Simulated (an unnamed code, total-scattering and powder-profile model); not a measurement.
# KAl3: what the settings do to G(r)

Space group P-6m2 (no. 187), a = 3.1166 Å, c = 10.2055 Å.

| site | atom | x | y | z |
| --- | --- | --- | --- | --- |
| 1a | K | 0 | 0 | 0 |
| 2i | Al | 2/3 | 1/3 | 0.7079 |
| 1b | Al | 0 | 0 | 1/2 |

A made-up structure: cell and coordinates come from a r2SCAN relaxation of a made-up starting structure.

Simulated PDF in the usual small-box form: Gaussian pair peaks weighted by bi bj/⟨b⟩² (atomic numbers for X-rays), the baseline −4πρ₀r, resolution damping and a Fourier cut at Qmax. Base settings: X-ray weights (bi = Z), Uiso K 0.0053, Al 0.0057 Å², Qmax 25 Å⁻¹, Qdamp 0.045 Å⁻¹, Qbroad 0.01 Å⁻¹, δ₂ 1 Å², r up to 8.0 Å.

Maxima of clear prominence from the shortest distance on (24 at most), r in Å (G in Å⁻²): 2.78 (1.9), 3.12 (6.1), 3.48 (1.9), 4.18 (0.0), 4.67 (0.2), 5.29 (4.0), 5.99 (1.4), 6.82 (0.8), 7.14 (-0.2), 7.46 (2.8).

Change: Qmax to 8.

Maxima: 3.14 (3.4), 4.28 (-0.6), 5.39 (2.8), 7.22 (1.2). Against the base, the maximum at 2.78 Å is no longer clear, the r.m.s. of G beyond 5.6 Å goes from 1.51 to 1.10, the largest change of G is -3.0 Å⁻², at 7.5 Å and the ripple well below the shortest distance goes from 0.01 to 0.12. Qmax sets the resolution: a lower cut widens all peaks alike and adds ripples of period 2π/Qmax.

Change: the radiation to neutrons.

Maxima: 2.78 (2.6), 3.12 (5.8), 3.48 (1.4), 4.18 (0.5), 4.67 (-0.2), 5.28 (4.8), 5.99 (0.9), 6.82 (1.7), 7.14 (-0.7), 7.46 (2.6). Against the base, the maximum nearest 2.78 Å goes from 1.9 to 2.6 Å⁻² (shells may merge or split there), the r.m.s. of G beyond 5.6 Å goes from 1.51 to 1.48 and the largest change of G is +0.9 Å⁻², at 6.8 Å. Distances stay, weights change with bi bj.

Change: Qdamp to 0.12.

Maxima: 2.78 (1.8), 3.12 (5.7), 3.48 (1.8), 4.18 (0.0), 4.67 (0.1), 5.29 (3.3), 5.99 (1.1), 6.82 (0.6), 7.14 (-0.2), 7.46 (2.0). Against the base, the maximum nearest 2.78 Å goes from 1.9 to 1.8 Å⁻² (shells may merge or split there), the r.m.s. of G beyond 5.6 Å goes from 1.51 to 1.12 and the largest change of G is -0.8 Å⁻², at 7.5 Å. Qdamp scales G by exp(−(Qdamp r)²/2), so it lowers the near peaks least.

Change: δ₂ to 4.

Maxima: 2.78 (2.9), 3.12 (7.7), 3.47 (2.5), 4.18 (0.3), 4.67 (0.4), 5.29 (4.1), 5.98 (1.6), 6.82 (0.9), 7.14 (-0.2), 7.46 (3.0). Against the base, the maximum nearest 2.78 Å goes from 1.9 to 2.9 Å⁻² (shells may merge or split there), the r.m.s. of G beyond 5.6 Å goes from 1.51 to 1.56 and the largest change of G is +1.6 Å⁻², at 3.1 Å. δ₂ narrows mostly the nearest peaks, as correlated motion does.

**Question.** One more setting was changed from the base, and the maxima became 3.11 (4.8), 3.52 (1.2), 4.17 (-0.4), 4.70 (0.1), 5.27 (3.6), 6.05 (1.2), 6.82 (0.5), 7.47 (1.9). Which, and how?

Against the base, the maximum at 2.78 Å is no longer clear, the r.m.s. of G beyond 5.6 Å goes from 1.51 to 1.46, the largest change of G is +1.2 Å⁻², at 3.0 Å and the ripple well below the shortest distance goes from 0.01 to 0.14. The change: Qmax to 16. Qmax sets the resolution: a lower cut widens all peaks alike and adds ripples of period 2π/Qmax.

Measured cost of a run of the study that this comes from (unnamed code, cell relaxation, r2SCAN, KAl3, 4 atoms, k-mesh 9×9×3, cutoff 500 eV): 34 s on 4 threads of Arm Neoverse N1, shared host.

[A formula made up here can match a known compound.]
